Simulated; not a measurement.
# The 1T-ZrS2 bilayer (AA) under a gate, part 2 of 3

Wanted: Fermi level and gate voltage of the 1T-ZrS2 bilayer (AA) as it is charged.

Plane-wave DFT, PBE-D3(BJ), built-in PAW (the session's first sound run).

So far. Step 2 (Relaxing the slab): The lattice constant a goes from 3.680 to 3.641 Å.

**3. Gated layer, added electrons 0, start network**

The slab is cut off from its images along the normal. A charged sheet stands for each gate, the layer takes the opposite charge, and a barrier ahead of the sheet keeps electrons from leaking to it. The uncharged case sets the zero; a dense mesh is needed because few carriers fill a small part of the zone.

The cell differs from the one that the last finished run ended in (c 49.602 → 47.969 Å).

input.yaml reads:

```yaml
crystal:
  lattice:
    - [3.6408520221, 0.0, 0.0]
    - [-1.8204260111, 3.1530703426, 0.0]
    - [0.0, 0.0, 47.968657843]
  atoms:
    - { symbol: S, position: [0.6666666667, 0.3333333333, 0.4096424808] }
    - { symbol: Zr, position: [0.0, 0.0, 0.4401171303] }
    - { symbol: S, position: [0.3333333333, 0.6666666667, 0.4705352223] }
    - { symbol: S, position: [0.6666666667, 0.3333333333, 0.5294647777] }
    - { symbol: Zr, position: [0.0, 0.0, 0.5598828697] }
    - { symbol: S, position: [0.3333333333, 0.6666666667, 0.5903575192] }
  periodic: [true, true, false]
  symmetry: { detect: true }
kpoints:
  mp_grid: { grid: [48, 48, 1] }
  band_path:
    path: [[0, 0, 0], [0.5, 0, 0], [0.33333333, 0.33333333, 0], [0, 0, 0]]
    npoints: 16
hamiltonian:
  xc: pbe
  dispersion: d3bj
scf:
  occupations: { method: fermi_dirac, width: 0.02585 }
  convergence: { dr2_threshold: 1.0e-10 }
output:
  forces: true
  eigenvalues: true
  dos: { projected: true, e_range: [-3, 3], de: 0.01 }
  write_potential: true
  write_density: true
  volumetric_format: npy
  elf: true
external_charges:
  - { charge: 0, barrier: 10, axis: 3, height: 31.819, sigma: 0.25 }
```

Launch:

```sh
$ dft run input.yaml --threads 4 --pin off --max-ram 16384MiB --backend cpu --events-out ev --progress --plain --runs-dir out
```

Numbers of over 12 decimals in the logs are rounded to 6 here.

Output:

```text
[...]
Crystal: 6 atoms, lattice volume = 550.674 Å³
Basis set: ecut = 420 eV, 10625 PW (Γ), exchange–correlation on 50×50×648 points (8 copies of the dense FFT grid, shifted against one another)
Bands: 30, of which v1, the nominal top of the filled ones, is band 24 counted from 1 (23 counted from 0)
Symmetry: 6 space group operations
k-points: 217 of 2304 (time reversal used)
[...]
SCF iter   1: F=—  HF=-11987.028754 eV  |F-HF|=—  |Δ(HF+E_count)|=         —  Δρ=9.25e-4  dr2=3.17e-2  ethr=1.77e-3  ⟨swp⟩=13.5  Hψ=51298  notcnv=0
[...]
SCF iter  12: F=-11987.027139 eV  HF=-11987.027139 eV  |F-HF|=3.49e-10  |Δ(HF+E_count)|=  3.77e-10  Δρ=5.98e-8  dr2=4.07e-11  ethr=1.00e-12  ⟨swp⟩=20.8  Hψ=60062  notcnv=0
SCF 1 converged in 12 iterations: F = -11987.027139 eV  dr2 = 4.07e-11
[...]
NSCF: frozen V_eff on 49 k-points
[...]
SCF converged after 12 iterations
Free energy (F): -11987.027139 eV
[...]
Internal energy: -11987.027139 eV  (E = F + TS)
E sigma→0 (E₀):  -11987.027139 eV
Fermi energy:    -5.881727 eV
[...]
--- Forces (eV/Å), atoms and charges each counted from 1 ---
  atom   1  S      0.00000000     0.00000000     0.00086362
  atom   2  Zr    -0.00000000     0.00000000     0.00304791
  atom   3  S     -0.00000000     0.00000000    -0.00124367
  atom   4  S      0.00000000     0.00000000     0.00107250
  atom   5  Zr     0.00000000     0.00000000    -0.00338985
  atom   6  S     -0.00000000     0.00000000    -0.00418737
  external charge   1     0.00000000     0.00000000     0.00383620
  max |Σ_I F_I| component, the external charges' with the atoms': 6.49e-7 eV/Å
--- Band table (eV; the first three rows and the last of 217) ---
  k-point 0: bands = [... 20 lower, -6.4682, -6.4682, -6.3715, -6.3715, -4.7279, -4.7279, -4.7032, -4.7032, ... 2 higher]
  k-point 1: bands = [... 20 lower, -6.4998, -6.4840, -6.4056, -6.3859, -4.7202, -4.7104, -4.6940, -4.6846, ... 2 higher]
  k-point 2: bands = [... 20 lower, -6.5790, -6.5289, -6.5015, -6.4272, -4.7012, -4.6717, -4.6595, -4.6317, ... 2 higher]
  k-point 216: bands = [... 20 lower, -8.1873, -8.1697, -8.1694, -7.8324, -3.9769, -3.9133, -3.3369, -3.3368, ... 2 higher]
```

Run time: 4.5 min. Hardware: 4 threads of Arm Neoverse N1, shared host; peak memory 2.7 GiB; 18 min of CPU time.

The column dr2 measures how far the density is from self-consistency, as an energy; F and HF (Harris–Foulkes) agree once it is small.

Numbers from this step:

| Property | Result |
| --- | --- |
| gap on the k-mesh | 1.010 eV |
| gap along the path | 1.010 eV |
| smallest direct gap along the path | 1.644 eV |
| gap, the smaller of path and mesh | 1.010 eV |
| potential beyond the upper barrier and gate, less the barrier, from the Fermi level | 5.874 eV |

Running mean over a fixed 2.5 Å (it still follows the layers) of the planar mean; beyond a gate it holds the 10 eV model barrier. Electron's electrostatic potential energy less the Fermi level against z:

```tsv
z (Å)	electron's electrostatic potential energy less the Fermi level (eV)
4	5.89
6	5.89
8	5.89
10	5.89
12	5.89
14	5.89
16	5.89
18	4.52
20	-6.17
22	-7.52
24	1.29
26	-7.67
28	-5.96
30	4.62
32	11.6
34	15.9
36	15.9
38	15.9
40	15.9
42	15.9
44	15.9
```

The density of states has structure finer than the step of the table below, so its rows give means over 0.1 eV, whole bins alone (the curve runs from -3 to 1.9 eV). Peaks (eV: height): -2.94: 17.6, -2.83: 13.8, -2.59: 12.5, -2.35: 8.88, -1.87: 8.74, -1.42: 9.16, -0.67: 9.57.

The density of states by energy, zero at the Fermi level of the run, which the smearing sets inside the gap; means over each step:

```tsv
energy (eV)	density of states (states/eV a cell)
-2.9	12.0
-2.8	10.3
-2.7	6.76
-2.6	10.1
-2.5	9.52
-2.4	4.59
-2.3	5.25
-2.2	2.75
-2.1	2.80
-2.0	4.86
-1.9	6.37
-1.8	6.01
-1.7	5.89
-1.6	7.13
-1.5	6.51
-1.4	7.34
-1.3	4.92
-1.2	4.28
-1.1	4.89
-1.0	2.21
-0.9	2.14
-0.8	2.23
-0.7	4.19
-0.6	0.533
-0.5	0.181
-0.4	0
-0.3	0
-0.2	0
-0.1	0
0.0	0
0.1	0
0.2	0
0.3	0
0.4	0
0.5	0.269
0.6	1.38
0.7	2.37
0.8	2.59
0.9	2.80
1.0	3.04
1.1	3.37
1.2	5.27
1.3	5.04
1.4	4.36
1.5	4.36
1.6	3.50
1.7	3.35
1.8	3.22
```

Projected DOS per atom over height of the atomic layer and energy from the Fermi level. Layers: S Zr S S Zr S from below.

Values in states/eV, 22 rows by 6 columns, each cell a mean:
```
0.16 1.25 0.15 0.15 1.25 0.16
0.19 1.52 0.18 0.18 1.52 0.19
0.23 1.90 0.22 0.22 1.90 0.23
0.20 1.50 0.20 0.20 1.50 0.20
0.16 1.02 0.17 0.17 1.02 0.16
0.12 0.74 0.11 0.11 0.74 0.12
0.01 0.06 0.01 0.01 0.06 0.01
0.00 0.00 0.00 0.00 0.00 0.00
0.00 0.00 0.00 0.00 0.00 0.00
0.00 0.00 0.00 0.00 0.00 0.00
0.02 0.00 0.02 0.02 0.00 0.02
0.54 0.05 0.51 0.51 0.05 0.54
0.50 0.08 0.50 0.50 0.08 0.50
0.98 0.15 0.98 0.98 0.15 0.97
1.31 0.27 1.34 1.33 0.27 1.30
1.54 0.35 1.46 1.46 0.35 1.54
1.39 0.34 1.33 1.33 0.34 1.39
1.07 0.29 0.85 0.86 0.29 1.07
0.68 0.37 0.78 0.78 0.36 0.67
1.47 0.78 1.35 1.35 0.78 1.46
1.52 0.95 1.65 1.65 0.95 1.52
2.11 1.98 2.09 2.09 1.98 2.11
```
Columns: height of the atomic layer (Å) from 19.6 to 28.3 (not evenly spaced); rows upwards: energy from the Fermi level (eV) from -2.98 to 1.87.

The electronic bands at the labelled points (eV, zero at the Fermi level of the run, which the smearing sets inside the gap):

```tsv
point	band 21	band 22	band 23	band 24	band 25	band 26	band 27	band 28
Γ	-0.59	-0.59	-0.49	-0.49	1.15	1.15	1.18	1.18
halfway	-1.46	-1.32	-1.19	-0.84	0.94	0.98	2.33	2.37
M	-2.02	-1.55	-1.40	-1.37	0.52	0.62	2.94	2.95
halfway	-2.48	-2.22	-1.88	-1.63	1.22	1.37	2.84	2.85
K	-2.31	-2.29	-2.29	-1.95	1.90	1.97	2.54	2.54
halfway	-2.08	-2.06	-1.11	-1.00	1.50	1.61	1.78	1.95
Γ	-0.59	-0.59	-0.49	-0.49	1.15	1.15	1.18	1.18
```

ELF in the ca plane at fractional y = 0.000, with atoms of Zr within 0.2 Å of it. It is the smooth field of the valence electrons, not physical close to the nuclei.

Values, 6 rows by 16 columns, each cell a mean:
```
0.00 0.00 0.00 0.00 0.00 0.00 0.05 0.11 0.60 0.62 0.11 0.04 0.06 0.17 0.66 0.50
0.00 0.00 0.00 0.00 0.00 0.03 0.28 0.54 0.30 0.30 0.52 0.18 0.28 0.48 0.31 0.31
0.00 0.00 0.00 0.00 0.00 0.09 0.54 0.78 0.43 0.40 0.77 0.32 0.46 0.76 0.30 0.55
0.00 0.00 0.00 0.00 0.00 0.07 0.49 0.75 0.36 0.33 0.74 0.29 0.43 0.72 0.24 0.47
0.00 0.00 0.00 0.00 0.00 0.01 0.18 0.38 0.40 0.42 0.36 0.12 0.20 0.33 0.49 0.34
0.00 0.00 0.00 0.00 0.00 0.00 0.03 0.07 0.58 0.59 0.08 0.02 0.04 0.16 0.56 0.53
```
Columns run along c (16.0 Å, from fractional 0.26 to 0.59 of the cell), rows up along a (3.6 Å). Atoms in or near the plane, at fractional coordinates: Zr at (0.44, 0.00), Zr at (0.56, 0.00).

Valence density in the ca plane at fractional y = 0.000, with atoms of Zr within 0.2 Å of it. It is the smooth field of the valence electrons, not physical close to the nuclei.

Values in e/Å³, 6 rows by 16 columns, each cell a mean:
```
0.0 0.0 0.0 0.0 0.0 0.0 0.0 0.1 2.2 2.4 0.1 0.0 0.0 0.2 3.0 1.6
0.0 0.0 0.0 0.0 0.0 0.0 0.0 0.2 0.5 0.5 0.2 0.1 0.1 0.2 0.6 0.4
0.0 0.0 0.0 0.0 0.0 0.0 0.1 0.3 0.2 0.2 0.4 0.1 0.2 0.4 0.2 0.3
0.0 0.0 0.0 0.0 0.0 0.0 0.1 0.3 0.2 0.2 0.3 0.1 0.1 0.3 0.2 0.3
0.0 0.0 0.0 0.0 0.0 0.0 0.0 0.2 0.9 1.0 0.2 0.0 0.1 0.2 1.2 0.6
0.0 0.0 0.0 0.0 0.0 0.0 0.0 0.1 2.6 2.7 0.1 0.0 0.0 0.3 3.3 1.9
```
Columns run along c (16.0 Å, from fractional 0.26 to 0.59 of the cell), rows up along a (3.6 Å). Atoms in or near the plane, at fractional coordinates: Zr at (0.44, 0.00), Zr at (0.56, 0.00).

Electrostatic potential energy in the ca plane at fractional y = 0.000, with atoms of Zr within 0.2 Å of it. With pseudopotentials it is smooth inside the atoms' cores, unlike the true potential.

Ten even steps from '0' (-70 eV) to '9' (0 eV), each cell a mean:
```
99999999999999999999985100278999999998400037
99999999999999999999987422589999999998742368
99999999999999999999998777889999999999876788
99999999999999999999999888999999999999988899
99999999999999999999899999998999999989999999
99999999999999999999999999999999999999999999
99999999999999999999998888899999999999888889
99999999999999999999998645789999999998764578
99999999999999999999986200378999999998510147
99999999999999999999985000168999999997400027
```
Columns run along c (16.0 Å, from fractional 0.26 to 0.59 of the cell; values clipped at the 3rd and 97th percentile), rows up along a (3.6 Å). Atoms in or near the plane, at fractional coordinates: Zr at (0.44, 0.00), Zr at (0.56, 0.00).

The gap, the smaller of path and mesh, is 1.010 eV.

**4. Gated layer, added electrons 1×10¹³ per cm², start atoms**

input.yaml, the sections that differ from step 3:

```yaml
total_charge: -0.01148
kpoints:
  mp_grid: { grid: [48, 48, 1] }
output:
  forces: true
  eigenvalues: true
  write_potential: true
  write_density: true
  volumetric_format: npy
external_charges:
  - { charge: 0, barrier: 10, axis: 3, height: 31.819, sigma: 0.25 }
  - { charge: 0.01148, axis: 3, height: 33.319, sigma: 0.5 }
# crystal, hamiltonian, scf: as in step 3
```

Output:

```text
[...]
Crystal: 6 atoms, lattice volume = 550.674 Å³
Basis set: ecut = 420 eV, 10625 PW (Γ), exchange–correlation on 50×50×648 points (8 copies of the dense FFT grid, shifted against one another)
Bands: 31, of which v1, the nominal top of the filled ones, is band 24 counted from 1 (23 counted from 0)
Symmetry: 6 space group operations
k-points: 217 of 2304 (time reversal used)
[...]
SCF iter   1: F=—  HF=-11988.698167 eV  |F-HF|=—  |Δ(HF+E_count)|=         —  Δρ=2.51e-2  dr2=5.50e0  ethr=3.10e-3  ⟨swp⟩=15.6  Hψ=55574  notcnv=0
[...]
SCF iter  15: F=-11987.085054 eV  HF=-11987.085054 eV  |F-HF|=4.51e-10  |Δ(HF+E_count)|=  9.77e-10  Δρ=5.97e-8  dr2=1.41e-11  ethr=1.00e-12  ⟨swp⟩=25.1  Hψ=57739  notcnv=0
SCF 1 converged in 15 iterations: F = -11987.085054 eV  dr2 = 1.41e-11
[...]
SCF converged after 15 iterations
Free energy (F): -11987.085054 eV
[...]
Internal energy: -11987.084167 eV  (E = F + TS)
E sigma→0 (E₀):  -11987.084610 eV
Entropy (-TS):   -0.000887 eV (-0.148 meV/atom)
Fermi energy:    -5.018203 eV
[...]
--- Forces (eV/Å), atoms and charges each counted from 1 ---
  atom   1  S      0.00000000     0.00000000     0.00134368
  atom   2  Zr    -0.00000000     0.00000000    -0.00477875
  atom   3  S     -0.00000000    -0.00000000     0.00629280
  atom   4  S      0.00000000     0.00000000     0.01191520
  atom   5  Zr     0.00000000     0.00000000    -0.04850444
  atom   6  S     -0.00000000     0.00000000     0.03047136
  external charge   1     0.00000000     0.00000000     0.00429737
  external charge   2     0.00000000     0.00000000    -0.00103848
  max |Σ_I F_I| component, the external charges' with the atoms': 1.27e-6 eV/Å
--- Band table (eV; the first three rows and the last of 217) ---
  k-point 0: bands = [... 20 lower, -6.1087, -6.1087, -5.9989, -5.9989, -4.3730, -4.3730, -4.3188, -4.3188, ... 3 higher]
  k-point 1: bands = [... 20 lower, -6.1404, -6.1244, -6.0329, -6.0133, -4.3650, -4.3553, -4.3101, -4.3006, ... 3 higher]
  k-point 2: bands = [... 20 lower, -6.2201, -6.1690, -6.1285, -6.0547, -4.3454, -4.3040, -4.2887, -4.2482, ... 3 higher]
  k-point 216: bands = [... 20 lower, -7.8251, -7.8080, -7.7940, -7.4647, -3.6157, -3.5357, -2.9756, -2.9684, ... 3 higher]
```

Run time: 5 min. Hardware: 4 threads; peak memory 2.7 GiB.

Numbers from this step:

| Quantity | Value |
| --- | --- |
| energy at zero smearing | -11987.0846 eV |
| potential beyond the upper barrier and gate, less the barrier, from the Fermi level | 4.616 eV |

Against the uncharged case this takes +1.26 V.

**5. Gated layer, added electrons 3×10¹³ per cm², start atoms**

input.yaml, as its differences from that of step 4:

```diff
@@ -14,3 +14,3 @@
   symmetry: { detect: true }
-total_charge: -0.01148
+total_charge: -0.03444
 kpoints:
@@ -31,2 +31,2 @@
   - { charge: 0, barrier: 10, axis: 3, height: 31.819, sigma: 0.25 }
-  - { charge: 0.01148, axis: 3, height: 33.319, sigma: 0.5 }
+  - { charge: 0.03444, axis: 3, height: 33.319, sigma: 0.5 }
```

Output:

```text
[...]
Crystal: 6 atoms, lattice volume = 550.674 Å³
Basis set: ecut = 420 eV, 10625 PW (Γ), exchange–correlation on 50×50×648 points (8 copies of the dense FFT grid, shifted against one another)
Bands: 31, of which v1, the nominal top of the filled ones, is band 24 counted from 1 (23 counted from 0)
Symmetry: 6 space group operations
k-points: 217 of 2304 (time reversal used)
[...]
--- Band table (eV; the first three rows and the last of 217) ---
  k-point 0: bands = [... 20 lower, -5.3954, -5.3954, -5.2557, -5.2557, -3.6552, -3.6552, -3.5662, -3.5662, ... 3 higher]
  k-point 1: bands = [... 20 lower, -5.4272, -5.4109, -5.2897, -5.2703, -3.6472, -3.6375, -3.5576, -3.5480, ... 3 higher]
  k-point 2: bands = [... 20 lower, -5.5071, -5.4549, -5.3850, -5.3120, -3.6276, -3.5863, -3.5366, -3.4959, ... 3 higher]
  k-point 216: bands = [... 20 lower, -7.1059, -7.0767, -7.0508, -6.7315, -2.8944, -2.7871, -2.2526, -2.2424, ... 3 higher]
[key lines of the parts left out:]
SCF converged after 13 iterations
Free energy (F): -11987.175936 eV
Fermi energy:    -4.261772 eV
```

Elapsed: 4.8 min, on 4 threads; peak memory 2.7 GiB.

Against the uncharged case this takes +2.77 V.

**6. Gated layer, added electrons 6×10¹³ per cm², start atoms**

input.yaml, as its differences from that of step 5:

```diff
@@ -14,3 +14,3 @@
   symmetry: { detect: true }
-total_charge: -0.03444
+total_charge: -0.068879
 kpoints:
@@ -31,2 +31,2 @@
   - { charge: 0, barrier: 10, axis: 3, height: 31.819, sigma: 0.25 }
-  - { charge: 0.03444, axis: 3, height: 33.319, sigma: 0.5 }
+  - { charge: 0.068879, axis: 3, height: 33.319, sigma: 0.5 }
```

Output:

```text
[...]
Crystal: 6 atoms, lattice volume = 550.674 Å³
Basis set: ecut = 420 eV, 10625 PW (Γ), exchange–correlation on 50×50×648 points (8 copies of the dense FFT grid, shifted against one another)
Bands: 31, of which v1, the nominal top of the filled ones, is band 24 counted from 1 (23 counted from 0)
Symmetry: 6 space group operations
k-points: 217 of 2304 (time reversal used)
[...]
--- Band table (eV; the first three rows and the last of 217) ---
  k-point 0: bands = [... 20 lower, -4.3336, -4.3336, -4.1564, -4.1564, -2.5779, -2.5779, -2.4613, -2.4613, ... 3 higher]
  k-point 1: bands = [... 20 lower, -4.3653, -4.3488, -4.1903, -4.1710, -2.5701, -2.5602, -2.4528, -2.4432, ... 3 higher]
  k-point 2: bands = [... 20 lower, -4.4449, -4.3922, -4.2858, -4.2130, -2.5510, -2.5093, -2.4319, -2.3912, ... 3 higher]
  k-point 216: bands = [... 20 lower, -6.0385, -5.9860, -5.9518, -5.6425, -1.8162, -1.6841, -1.1763, -1.1673, ... 3 higher]
[key lines of the parts left out:]
SCF converged after 14 iterations
Free energy (F): -11987.252591 eV
Fermi energy:    -3.157256 eV
```

Elapsed: 4.8 min, on 4 threads; peak memory 2.8 GiB.

Against the uncharged case this takes +4.98 V.

**7. Gated layer, added electrons 10×10¹³ per cm², start atoms**

input.yaml, as its differences from that of step 6:

```diff
@@ -14,3 +14,3 @@
   symmetry: { detect: true }
-total_charge: -0.068879
+total_charge: -0.114799
 kpoints:
@@ -31,2 +31,2 @@
   - { charge: 0, barrier: 10, axis: 3, height: 31.819, sigma: 0.25 }
-  - { charge: 0.068879, axis: 3, height: 33.319, sigma: 0.5 }
+  - { charge: 0.114799, axis: 3, height: 33.319, sigma: 0.5 }
```

Output:

```text
[...]
Crystal: 6 atoms, lattice volume = 550.674 Å³
Basis set: ecut = 420 eV, 10625 PW (Γ), exchange–correlation on 50×50×648 points (8 copies of the dense FFT grid, shifted against one another)
Bands: 31, of which v1, the nominal top of the filled ones, is band 24 counted from 1 (23 counted from 0)
Symmetry: 6 space group operations
k-points: 217 of 2304 (time reversal used)
[...]
--- Band table (eV; the first three rows and the last of 217) ---
  k-point 0: bands = [... 20 lower, -2.9426, -2.9426, -2.7214, -2.7214, -1.1624, -1.1624, -1.0226, -1.0226, ... 3 higher]
  k-point 1: bands = [... 20 lower, -2.9743, -2.9575, -2.7553, -2.7361, -1.1549, -1.1449, -1.0142, -1.0045, ... 3 higher]
  k-point 2: bands = [... 20 lower, -3.0528, -3.0002, -2.8511, -2.7782, -1.1367, -1.0945, -0.9934, -0.9526, ... 3 higher]
  k-point 216: bands = [... 20 lower, -4.6420, -4.5567, -4.5172, -4.2172, -0.4015, -0.2466, 0.2327, 0.2366, ... 3 higher]
[key lines of the parts left out:]
SCF converged after 15 iterations
Free energy (F): -11987.246002 eV
Fermi energy:    -1.716877 eV
```

Run time: 5.5 min. Hardware: 4 threads; peak memory 2.7 GiB; 22 min of CPU time.

Running mean over a fixed 2.5 Å (it still follows the layers) of the planar mean; beyond a gate it holds the 10 eV model barrier. Electron's electrostatic potential energy less the Fermi level against z:

```tsv
z (Å)	electron's electrostatic potential energy less the Fermi level (eV)
4	5.42
5	5.42
6	5.42
7	5.42
8	5.42
9	5.42
10	5.42
11	5.42
12	5.42
13	5.42
14	5.42
15	5.42
16	5.42
17	5.36
18	4.05
19	-0.351
20	-6.65
21	-9.27
22	-8.00
23	-1.66
24	0.763
25	-1.86
26	-8.26
27	-9.42
28	-6.71
29	-0.894
30	2.46
31	3.88
32	6.15
33	8.43
34	8.22
35	8.02
36	8.01
37	8.01
38	8.01
39	8.01
40	8.01
41	8.01
42	8.01
43	8.01
44	8.01
```

Against the uncharged case this takes +7.86 V.

**8. Gated layer, added electrons -1×10¹³ per cm², start atoms**

input.yaml, as its differences from that of step 7:

```diff
@@ -14,3 +14,3 @@
   symmetry: { detect: true }
-total_charge: -0.114799
+total_charge: 0.01148
 kpoints:
@@ -31,2 +31,2 @@
   - { charge: 0, barrier: 10, axis: 3, height: 31.819, sigma: 0.25 }
-  - { charge: 0.114799, axis: 3, height: 33.319, sigma: 0.5 }
+  - { charge: -0.01148, axis: 3, height: 33.319, sigma: 0.5 }
```

Output:

```text
[...]
Crystal: 6 atoms, lattice volume = 550.674 Å³
Basis set: ecut = 420 eV, 10625 PW (Γ), exchange–correlation on 50×50×648 points (8 copies of the dense FFT grid, shifted against one another)
Bands: 30, of which v1, the nominal top of the filled ones, is band 24 counted from 1 (23 counted from 0)
Symmetry: 6 space group operations
k-points: 217 of 2304 (time reversal used)
[...]
--- Band table (eV; the first three rows and the last of 217) ---
  k-point 0: bands = [... 20 lower, -6.8448, -6.8448, -6.7360, -6.7360, -5.1130, -5.1130, -5.0572, -5.0572, ... 2 higher]
  k-point 1: bands = [... 20 lower, -6.8762, -6.8605, -6.7701, -6.7505, -5.1049, -5.0952, -5.0485, -5.0389, ... 2 higher]
  k-point 2: bands = [... 20 lower, -6.9537, -6.9052, -6.8655, -6.7919, -5.0851, -5.0438, -5.0270, -4.9866, ... 2 higher]
  k-point 216: bands = [... 20 lower, -8.5568, -8.5427, -8.5224, -8.2003, -4.3550, -4.2737, -3.7124, -3.7046, ... 2 higher]
[key lines of the parts left out:]
SCF converged after 15 iterations
Free energy (F): -11986.950094 eV
Fermi energy:    -6.761564 eV
```

Run time: 5 min. Hardware: 4 threads; peak memory 2.7 GiB; 20 min of CPU time.

Against the uncharged case this takes -1.28 V.

[end of part 2 of 3]

[Logs are printed without paths, hosts, clocks, repeated set-up lines and the standing remarks that a program may print on its own settings, such as how far it seeks lower states.]

[Hosts, paths, dates, database ids (printed as entryN), source tags and the programs' standing remarks are cut or masked in the printed files.]

[Maps of the electrostatic potential energy from the program leave out the sawtooth potential of an applied field or a dipole correction, so their vacuum need not be flat; planar profiles and work functions include it.]
